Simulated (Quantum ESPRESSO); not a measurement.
# Ta (Im-3m): electron-phonon coupling, part 2 of 3

How strong is the electron-phonon coupling in Ta (Im-3m)?

Quantum ESPRESSO 7.5; DFT PBE, scalar-relativistic, plane waves, PseudoDojo norm-conserving pseudopotentials.

So far. Step 2 (A probe with smearing): No gap opens on this mesh, so smearing is kept; the start stands at 1.1 GPa. Step 4 (Self-consistent run for the response): The cell stands at -0.001 GPa, close enough for phonons. The relaxed cell has a = 3.320 Å (conventional setting).

## (7) Phonons on a q mesh

Linear response treats each wavevector in the unit cell, with no supercell; the 4×4×4 mesh fixes the range of the force constants to be had. The change of the potential is kept for the electron-phonon matrix elements.

ph.in

```
phonons
 &inputph
    prefix='x',
    outdir='./tmp',
    fildyn='x.dyn',
    tr2_ph=1.0d-18,
    alpha_mix(1)=0.4,
    nmix_ph=8,
    ldisp=.true.,
    nq1=4,
    nq2=4,
    nq3=4,
    electron_phonon='interpolated',
    fildvscf='dvscf',
    el_ph_sigma=0.005,
    el_ph_nsigma=10,
 /
```

Started as:

```bash
OMP_NUM_THREADS=1 mpirun -n 8 ph.x -nk 8 -in ph.in > ph.out
```

Numbers of over 12 decimals in the logs are rounded to 6 here.

What it wrote:

```text
[banners, grids, parts of the stress and lines that vanish by symmetry left out]
[banner, memory and clock lines left out]
Program PHONON v.7.5

     ./tmp/x.save/

     IMPORTANT: XC functional enforced from input :
     Exchange-correlation= PBE
                           (   1   4   3   4   0   0   0)
     Any further DFT definition will be discarded
     Please, verify this is what you really want

     G-vector sticks info

     Reading collected, re-writing distributed wavefunctions in ./tmp/

     Dynamical matrices for ( 4, 4, 4)  uniform grid of q-points
     (   8 q-points):
       N         xq(1)         xq(2)         xq(3)
       1   0.000000000   0.000000000   0.000000000
       2   0.216506351   0.216506351   0.000000000
[...]
Number and degeneracy of irreps per q-point
       N         xq(1)         xq(2)         xq(3)   N irreps
       1   0.000000000   0.000000000   0.000000000       1
        3
       2   0.216506351   0.216506351   0.000000000       3
     No degeneracy
[...]
No degeneracy
[...]
No degeneracy
[...]
3
[...]
1   2
       7  -0.866025404  -0.216506351  -0.216506351       3
     No degeneracy
       8  -0.866025404  -0.866025404  -0.866025404       1
        3

     Saving dvscf to file. Distribute only q points, not irreducible representations.

     Calculation of q =    0.0000000   0.0000000   0.0000000

     phonons

     bravais-lattice index     =            0
     lattice parameter (alat)  =       5.4331  a.u.
     unit-cell volume          =     123.4593 (a.u.)^3
     number of atoms/cell      =            1
     number of atomic types    =            1
     kinetic-energy cut-off    =      58.0000  Ry
     charge density cut-off    =     232.0000  Ry
     convergence threshold     =      1.0E-18
     beta                      =       0.4000
     number of iterations used =            8
     Exchange-correlation= PBE
                           (   1   4   3   4   0   0   0)

     celldm(1)=    5.43311  celldm(2)=    0.00000  celldm(3)=    0.00000
     celldm(4)=    0.00000  celldm(5)=    0.00000  celldm(6)=    0.00000

     crystal axes: (cart. coord. in units of alat)
               a(1) = ( -0.5774  0.5774  0.5774 )
               a(2) = (  0.5774 -0.5774  0.5774 )
               a(3) = (  0.5774  0.5774 -0.5774 )

     reciprocal axes: (cart. coord. in units 2 pi/alat)
               b(1) = ( -0.0000  0.8660  0.8660 )
               b(2) = (  0.8660 -0.0000  0.8660 )
               b(3) = (  0.8660  0.8660  0.0000 )

     Atoms inside the unit cell:

     Cartesian axes

     site n.  atom      mass           positions (alat units)
        1  Ta    180.9479   tau(    1) = (    0.00000    0.00000    0.00000  )

     Computing dynamical matrix for
                    q = (   0.0000000   0.0000000   0.0000000 )

     49 Sym.Ops. (with q -> -q+G )

     G cutoff =  173.4704  (   7395 G-vectors)     FFT grid: ( 27, 27, 27)

     number of k points=   145  Marzari-Vanderbilt smearing, width (Ry)=  0.0200

     PseudoPot. # 1 for Ta read from file:
     ./pseudo/Ta.upf
     Pseudo is Norm-conserving + core correction, Zval = 13.0

     Mode symmetry, O_h (m-3m)  point group:

     Atomic displacements:
     There are    1 irreducible representations

     Representation     1      3 modes -  To be done

     Alpha used in Ewald sum =   2.3000

     Representation #   1 modes #   1   2   3

     Self-consistent Calculation
      iter #   1   av.it.:   7.0
      thresh= 1.000E-02 alpha_mix =  0.400 |ddv_scf|^2 =  3.928E-06
      iter #   2   av.it.:   9.8
      thresh= 1.982E-04 alpha_mix =  0.400 |ddv_scf|^2 =  4.892E-07
[...]
End of self-consistent calculation

     Convergence has been achieved

     Number of q in the star =    1
     List of q in the star:
[...]
Diagonalizing the dynamical matrix

     q = (    0.000000000   0.000000000   0.000000000 )

 **************************************************************************
     freq (    1) =       0.015116 [THz] =       0.504228 [cm-1]
     freq (    2) =       0.015116 [THz] =       0.504228 [cm-1]
     freq (    3) =       0.015116 [THz] =       0.504228 [cm-1]
 **************************************************************************

     Mode symmetry, O_h (m-3m)  point group:

     freq (   1-   3) =          0.5  [cm-1]   --> T_1u G_15  G_4- I
     Electron-phonon interaction  ...

     [... narrower broadenings left out ...]
     Gaussian Broadening:   0.020 Ry, ngauss=   0
     DOS =  9.165019 states/spin/Ry/Unit Cell at Ef= 18.141631 eV
     lambda(    1)=  0.0000   gamma=    0.00 GHz
     lambda(    2)=  0.0000   gamma=    0.00 GHz
     lambda(    3)=  0.0000   gamma=    0.00 GHz
     [... wider broadenings left out ...]

     Number of q in the star =    1
     List of q in the star:
[...]
Calculation of q =    0.2165064   0.2165064   0.0000000
     [... set-up and bands at k+q left out ...]

     Mode symmetry, C_2v (mm2)  point group:

     Atomic displacements:
     There are    3 irreducible representations

     Representation     1      1 modes -  To be done

[...]
Message from routine init_vloc:
     Interpolation table for Vloc re-allocated

     Alpha used in Ewald sum =   2.3000

     Representation #   1 mode #   1

     Self-consistent Calculation

[...]
[... iterations left out ...]
[...]
End of self-consistent calculation

     Convergence has been achieved

     Representation #   2 mode #   2

[...]
[... iterations left out ...]
[...]
Convergence has been achieved

[...]
Convergence has been achieved

[...]
Diagonalizing the dynamical matrix

     q = (    0.216506351   0.216506351   0.000000000 )

[...]
freq (    1) =       1.675266 [THz] =      55.880855 [cm-1]
     freq (    2) =       2.279313 [THz] =      76.029694 [cm-1]
     freq (    3) =       3.315671 [THz] =     110.598875 [cm-1]
[...]
Mode symmetry, C_2v (mm2)  point group:

     freq (   1-   1) =         55.9  [cm-1]   --> B_1  D_3  S_3
     freq (   2-   2) =         76.0  [cm-1]   --> B_2  D_4  S_4
     freq (   3-   3) =        110.6  [cm-1]   --> A_1  D_1  S_1
     Electron-phonon interaction  ...

     [... narrower broadenings left out ...]
     Gaussian Broadening:   0.020 Ry, ngauss=   0
     DOS =  9.165019 states/spin/Ry/Unit Cell at Ef= 18.141631 eV
     lambda(    1)=  0.4514   gamma=   11.09 GHz
     lambda(    2)=  0.2041   gamma=    9.28 GHz
     lambda(    3)=  0.2855   gamma=   27.47 GHz
     [... wider broadenings left out ...]

[...]
[... set-up and bands at k+q left out ...]

     Mode symmetry, D_2h (mmm)  point group:

[...]
Convergence has been achieved

[...]
Convergence has been achieved

[...]
Convergence has been achieved

[...]
q = (   -0.433012702  -0.433012702   0.000000000 )

[...]
freq (    1) =       2.491384 [THz] =      83.103636 [cm-1]
     freq (    2) =       3.786430 [THz] =     126.301709 [cm-1]
     freq (    3) =       4.247439 [THz] =     141.679318 [cm-1]
[...]
Mode symmetry, D_2h (mmm)  point group:

     freq (   1-   1) =         83.1  [cm-1]   --> B_2u
     freq (   2-   2) =        126.3  [cm-1]   --> B_3u
     freq (   3-   3) =        141.7  [cm-1]   --> B_1u
[...]
lambda(    1)=  0.3922   gamma=   21.31 GHz
     lambda(    2)=  0.6679   gamma=   83.80 GHz
     lambda(    3)=  0.1246   gamma=   19.67 GHz
[...]
Mode symmetry, C_s (m)     point group:

[...]
Convergence has been achieved

[...]
Convergence has been achieved

[...]
Convergence has been achieved

[...]
q = (    0.433012702   0.216506351   0.216506351 )

[...]
freq (    1) =       2.591945 [THz] =      86.457983 [cm-1]
     freq (    2) =       2.918243 [THz] =      97.342098 [cm-1]
     freq (    3) =       4.182981 [THz] =     139.529216 [cm-1]
[...]
Mode symmetry, C_s (m)     point group:

     freq (   1-   1) =         86.5  [cm-1]   --> A'
     freq (   2-   2) =         97.3  [cm-1]   --> A''
     freq (   3-   3) =        139.5  [cm-1]   --> A'
[...]
lambda(    1)=  0.3928   gamma=   23.10 GHz
     lambda(    2)=  0.4208   gamma=   31.36 GHz
     lambda(    3)=  0.2345   gamma=   35.91 GHz
[...]
Mode symmetry, T_d (-43m)  point group:

[...]
Representation #   1 modes #   1   2   3

[...]
Convergence has been achieved

[...]
q = (    0.433012702   0.433012702   0.433012702 )

[...]
freq (    1) =       3.389136 [THz] =     113.049414 [cm-1]
     freq (    2) =       3.389136 [THz] =     113.049414 [cm-1]
     freq (    3) =       3.389136 [THz] =     113.049414 [cm-1]
[...]
Mode symmetry, T_d (-43m)  point group:

     freq (   1-   3) =        113.0  [cm-1]   --> T_2  G_15 P_4
[...]
lambda(    1)=  0.5382   gamma=   54.10 GHz
     lambda(    2)=  0.5382   gamma=   54.10 GHz
     lambda(    3)=  0.5486   gamma=   55.15 GHz
[...]
Mode symmetry, C_4v (4mm)  point group:

[...]
Convergence has been achieved

     Representation #   2 modes #   2   3

[...]
Convergence has been achieved

[...]
q = (    0.000000000   0.000000000   0.433012702 )

[...]
freq (    1) =       3.125442 [THz] =     104.253512 [cm-1]
     freq (    2) =       3.125442 [THz] =     104.253512 [cm-1]
     freq (    3) =       4.127118 [THz] =     137.665833 [cm-1]
[...]
Mode symmetry, C_4v (4mm)  point group:

     freq (   1-   2) =        104.3  [cm-1]   --> E    G_5 D_5
     freq (   3-   3) =        137.7  [cm-1]   --> A_1  G_1 D_1
[...]
lambda(    1)=  0.3416   gamma=   29.20 GHz
     lambda(    2)=  0.3416   gamma=   29.20 GHz
     lambda(    3)=  0.2689   gamma=   40.08 GHz
[...]
Calculation of q =   -0.8660254  -0.2165064  -0.2165064
     [... set-up and bands at k+q left out ...]

     Mode symmetry, C_2v (mm2)  point group:

     Atomic displacements:
     There are    3 irreducible representations

[...]
Representation     3      1 modes -  To be done

     Alpha used in Ewald sum =   2.3000

[...]
Convergence has been achieved

     Representation #   2 mode #   2

[...]
Convergence has been achieved

     Representation #   3 mode #   3

     Self-consistent Calculation

[...]
[... iterations left out ...]
[...]
End of self-consistent calculation

     Convergence has been achieved

[...]
Diagonalizing the dynamical matrix

     q = (   -0.866025404  -0.216506351  -0.216506351 )

[...]
freq (    1) =       3.197624 [THz] =     106.661246 [cm-1]
     freq (    2) =       3.963331 [THz] =     132.202483 [cm-1]
     freq (    3) =       4.551346 [THz] =     151.816570 [cm-1]
[...]
Mode symmetry, C_2v (mm2)  point group:

     freq (   1-   1) =        106.7  [cm-1]   --> A_1  D_1  S_1
     freq (   2-   2) =        132.2  [cm-1]   --> B_2  D_4  S_4
     freq (   3-   3) =        151.8  [cm-1]   --> B_1  D_3  S_3
     Electron-phonon interaction  ...

     [... narrower broadenings left out ...]
     Gaussian Broadening:   0.020 Ry, ngauss=   0
     DOS =  9.165019 states/spin/Ry/Unit Cell at Ef= 18.141631 eV
     lambda(    1)=  0.4693   gamma=   41.99 GHz
     lambda(    2)=  0.3566   gamma=   49.03 GHz
     lambda(    3)=  0.0911   gamma=   16.51 GHz
     [... wider broadenings left out ...]

[...]
Calculation of q =   -0.8660254  -0.8660254  -0.8660254
     [... set-up and bands at k+q left out ...]

     Mode symmetry, O_h (m-3m)  point group:

     Atomic displacements:
     There are    1 irreducible representations

     Representation     1      3 modes -  To be done

     Message from routine init_vloc:
     Interpolation table for Vloc re-allocated

     Alpha used in Ewald sum =   2.3000

     Representation #   1 modes #   1   2   3

     Self-consistent Calculation

      iter #   1   av.it.:   7.6
      thresh= 1.000E-02 alpha_mix =  0.400 |ddv_scf|^2 =  2.711E-05

      [... iterations left out ...]
      iter #   9   av.it.:  11.1
      thresh= 1.137E-09 alpha_mix =  0.400 |ddv_scf|^2 =  5.871E-19

     End of self-consistent calculation

     Convergence has been achieved

     Number of q in the star =    1
     List of q in the star:
          1  -0.866025404  -0.866025404  -0.866025404

     Diagonalizing the dynamical matrix

     q = (   -0.866025404  -0.866025404  -0.866025404 )

 **************************************************************************
     freq (    1) =       4.753296 [THz] =     158.552882 [cm-1]
     freq (    2) =       4.753296 [THz] =     158.552882 [cm-1]
     freq (    3) =       4.753296 [THz] =     158.552882 [cm-1]
 **************************************************************************

     Mode symmetry, O_h (m-3m)  point group:

     freq (   1-   3) =        158.6  [cm-1]   --> T_1u G_15  G_4-
     Electron-phonon interaction  ...

     [... narrower broadenings left out ...]
     Gaussian Broadening:   0.020 Ry, ngauss=   0
     DOS =  9.165019 states/spin/Ry/Unit Cell at Ef= 18.141631 eV
     lambda(    1)=  0.1140   gamma=   22.54 GHz
     lambda(    2)=  0.1158   gamma=   22.90 GHz
     lambda(    3)=  0.1121   gamma=   22.17 GHz
     [... wider broadenings left out ...]

     Number of q in the star =    1
     List of q in the star:
          1  -0.866025404  -0.866025404  -0.866025404


[key lines of the parts left out:]
the Fermi energy is    18.1220 ev
```

Run time: 26 min. Hardware: 8 MPI ranks of Arm Neoverse V2, shared host; 3.4 h of CPU time.

Read from the output:

* largest acoustic frequency at the zone centre before the sum rule: 0.5 cm⁻¹
* lowest mode on the q mesh (acoustic ones at the zone centre apart): 55.88 cm⁻¹

Frequencies (cm⁻¹) at each irreducible wavevector; negative means imaginary. Frequencies by wavevector:

| q (fractions) | star | mode 1 | mode 2 | mode 3 |
| --- | --- | --- | --- | --- |
| 0 0 0 | 1 | 0.5 | 0.5 | 0.5 |
| 0 0 0.25 | 12 | 55.88 | 76.03 | 110.6 |
| 0 0 -0.5 | 6 | 83.1 | 126.3 | 141.7 |
| 0 0.25 0.25 | 24 | 86.46 | 97.34 | 139.5 |
| 0.25 0.25 0.25 | 2 | 113 | 113 | 113 |
| 0.25 0.25 -0.25 | 6 | 104.2 | 104.2 | 137.7 |
| 0.25 -0.5 -0.5 | 12 | 106.7 | 132.2 | 151.8 |
| -0.5 -0.5 -0.5 | 1 | 158.6 | 158.6 | 158.6 |

Couplings of single modes at a Gaussian broadening of 0.02 Ry, as ph.x prints them; it sets λ to zero for modes under 20 cm⁻¹. Mode couplings:

| q (fractions) | mode | frequency (cm⁻¹) | λ | linewidth γ (GHz) |
| --- | --- | --- | --- | --- |
| 0 0 0.25 | 1 | 55.88 | 0.4514 | 11.09 |
| 0 0 0.25 | 2 | 76.03 | 0.2041 | 9.28 |
| 0 0 0.25 | 3 | 110.6 | 0.2855 | 27.47 |
| 0 0 -0.5 | 1 | 83.1 | 0.3922 | 21.31 |
| 0 0 -0.5 | 2 | 126.3 | 0.6679 | 83.8 |
| 0 0 -0.5 | 3 | 141.7 | 0.1246 | 19.67 |
| 0 0.25 0.25 | 1 | 86.46 | 0.3928 | 23.1 |
| 0 0.25 0.25 | 2 | 97.34 | 0.4208 | 31.36 |
| 0 0.25 0.25 | 3 | 139.5 | 0.2345 | 35.91 |
| 0.25 0.25 0.25 | 1 | 113 | 0.5382 | 54.1 |
| 0.25 0.25 0.25 | 2 | 113 | 0.5382 | 54.1 |
| 0.25 0.25 0.25 | 3 | 113 | 0.5486 | 55.15 |
| 0.25 0.25 -0.25 | 1 | 104.2 | 0.3416 | 29.2 |
| 0.25 0.25 -0.25 | 2 | 104.2 | 0.3416 | 29.2 |
| 0.25 0.25 -0.25 | 3 | 137.7 | 0.2689 | 40.08 |
| 0.25 -0.5 -0.5 | 1 | 106.7 | 0.4693 | 41.99 |
| 0.25 -0.5 -0.5 | 2 | 132.2 | 0.3566 | 49.03 |
| 0.25 -0.5 -0.5 | 3 | 151.8 | 0.0911 | 16.51 |
| -0.5 -0.5 -0.5 | 1 | 158.6 | 0.114 | 22.54 |
| -0.5 -0.5 -0.5 | 2 | 158.6 | 0.1158 | 22.9 |
| -0.5 -0.5 -0.5 | 3 | 158.6 | 0.1121 | 22.17 |

The acoustic modes at Γ come out as far as 0.5 cm⁻¹ from zero, where they should vanish, a small numerical error.

## (8) Fourier transform to real space

The dynamical matrices of the mesh are Fourier-transformed to force constants in real space.

q2r.in

```
 &input
    fildyn='x.dyn',
    zasr='crystal',
    flfrc='x.fc',
    la2F=.true.,
 /
```

Started as:

```bash
q2r.x < q2r.in > q2r.out
```

What it wrote:

```text
[banners, grids, parts of the stress and lines that vanish by symmetry left out]
[banner, memory and clock lines left out]
Program Q2R v.7.5

  reading grid info from file x.dyn0

  reading force constants from file x.dyn1
  Dielectric Tensor not found
  nqs=            1
 q=   0.00000000  0.00000000  0.00000000
  reading force constants from file x.dyn2
  nqs=           12
 q=   0.21650635  0.21650635 -0.00000000
[...]
reading force constants from file x.dyn7
  nqs=           12
[...]
q=  -0.21650635  0.21650635  0.86602540
  reading force constants from file x.dyn8
  nqs=            1
 q=  -0.86602540 -0.86602540 -0.86602540

      q-space grid ok, #points =   64

      fft-check success (sum of imaginary terms < 10^-12)

   Preparing gamma for a2F

 Broadening =      0.005
      q-space grid ok, #points =   64

      fft-check success (sum of imaginary terms < 10^-12)

 Broadening =      0.010
[...]
Broadening =      0.045
      q-space grid ok, #points =   64

      fft-check success (sum of imaginary terms < 10^-12)

 Broadening =      0.050
      q-space grid ok, #points =   64

      fft-check success (sum of imaginary terms < 10^-12)
```

Wall time 0.48 s (1 thread).

## (9) Interpolated phonon bands

From the force constants any wavevector is cheap; points of the mesh come back as solved, but for the sum rule and, in polar crystals, the LO-TO term at Γ; the rest is interpolation.

matdyn.in

```
 &input
    asr='crystal',
    flfrc='x.fc',
    flfrq='x.freq',
    flvec='x.modes',
    q_in_band_form=.true.,
    q_in_cryst_coord=.true.,
 /
8
  0.0000000   0.0000000   0.0000000  12  ! GAMMA
  0.5000000  -0.5000000   0.5000000  12  ! H
 -0.0000000   0.0000000   0.5000000  12  ! N
  0.0000000   0.0000000   0.0000000  12  ! GAMMA
  0.2500000   0.2500000   0.2500000  12  ! P
  0.5000000  -0.5000000   0.5000000   1  ! H
  0.2500000   0.2500000   0.2500000  12  ! P
 -0.0000000   0.0000000   0.5000000   1  ! N
```

Started as:

```bash
matdyn.x -in matdyn.in > matdyn.out
```

What it wrote:

```text
[banner, memory and clock lines left out]
Program MATDYN v.7.5

 mass for atomic type   1 not given; uses mass from file x.fc
 Norm of the difference between old and new effective charges:    0.000000

 Norm of the difference between old and new force-constants:   7.53442e-07

     Message from routine matdyn:
     Z* not found in file x.fc, TO-LO splitting at q=0 will be absent!
     Message from routine matdyn:
     Z* not found in file x.fc, TO-LO splitting at q=0 will be absent!

Note: The following floating-point exceptions are signalling: IEEE_UNDERFLOW_FLAG
```

Wall time 0.48 s (1 thread).

Numbers from this step:

| Quantity | Value |
| --- | --- |
| lowest frequency on the path | 0 cm⁻¹ |
| mean frequency | 107.8 cm⁻¹ |
| Debye temperature (second moment) | 208 K |
| logarithmic mean frequency | 102.4 cm⁻¹ |

Matdyn.x, sum rule crystal. The phonon branches at the labelled points (cm⁻¹):

| point | branch 1 | branch 2 | branch 3 |
| --- | --- | --- | --- |
| Γ | 0 | 0 | 0 |
| halfway | 104 | 104 | 138 |
| H | 159 | 159 | 159 |
| halfway | 107 | 132 | 152 |
| N | 83 | 126 | 142 |
| halfway | 56 | 76 | 111 |
| Γ | 0 | 0 | 0 |
| halfway | 57 | 57 | 134 |
| P | 113 | 113 | 113 |
| halfway | 102 | 130 | 130 |
| H | 159 | 159 | 159 |
| jump to P | 113 | 113 | 113 |
| halfway | 84 | 118 | 130 |
| N | 83 | 126 | 142 |

The phonon branches as a text plot (rows in cm⁻¹):

```
    155 |          ******                                **
    149 |         *   ** **                             **
    142 |        * *   *   ****             **         *        *
    135 |     **        **                 *  *       * *      *
    129 |       * *       *  **                      * *    *****
    122 |    *  **         **  **         *    *  ***         *
    116 |               *                       **    *    * *
    109 |                *      **             *           **
    102 |   *  *                  *      *       *   *
     96 |                                     *   * *       *
     89 |                 *                  *     *         *
     83 |     *            ****    *    *                     ***
     76 |                      * *
     69 |  *                    *           *
     63 |    *
     56 |                        **    *   *
     50 |                         * *     *
     43 |                          *     *
     36 | * *                      *
     30 |                               *
     23 |  *                        ** *
     17 |                           *
     10 | *                          *
      3 |*                            *
         Γ           H       N        Γ         P        H|P    N
```

Lowest modes at the softest wavevector of the mesh; phase exp(i q.(R + tau)). Modes at q = (0.000, 0.250, -0.250):

| mode | frequency (cm⁻¹) |
| --- | --- |
| 1 | 55.9 |
| 2 | 76.0 |
| 3 | 110.6 |

Displacements in mode 1 (55.9 cm⁻¹), the largest set to 1, in the home cell:
```
Ta1 0.00 1.00 1.00
```

Displacements in mode 2 (76.0 cm⁻¹), the largest set to 1, in the home cell:
```
Ta1 1.00 0.00 0.00
```

Force constants by pair (phonopy on the run's constants); pairs near half the supercell's span include their periodic images. Pair force constants, by row:

| atom | neighbour | distance (Å) | third of the trace (eV/Å²) | along the pair's line (eV/Å²) |
| --- | --- | --- | --- | --- |
| Ta1 | itself | 0 | 8.333 | – |
| Ta1 | Ta | 2.875 | -0.9012 | -2.111 |
| Ta1 | Ta | 3.32 | -0.0171 | 0.0751 |
| Ta1 | Ta | 4.695 | -0.0525 | -0.5137 |
| Ta1 | Ta | 5.505 | -0.0481 | -0.3118 |
| Ta1 | Ta | 5.75 | 0.0422 | 0.2506 |
| Ta1 | Ta | 6.64 | 0.2437 | 0.836 |
| Ta1 | Ta | 7.423 | -0.0227 | -0.0105 |

Harmonic mean-square displacement, third of the trace. Mean-square displacements:

| T (K) | Ta1 U_eq (Å²) |
| --- | --- |
| 0 | 9.80e-4 |
| 100 | 0.00211 |
| 300 | 0.00575 |
| 600 | 0.0114 |

Mode patterns, pair constants, displacements and means over the zone were worked out by phonopy from the force constants of q2r.x.

All branches are real along the path.

(Continued in part 3 of 3.)

[Host names and launcher messages were left out of these logs when they were recorded.]

[Logs are printed without paths, hosts, clocks, repeated set-up lines and the standing remarks that a program may print on its own settings, such as how far it seeks lower states.]

[Hosts, paths, dates, database ids (printed as entryN), source tags and the programs' standing remarks are cut or masked in the printed files.]
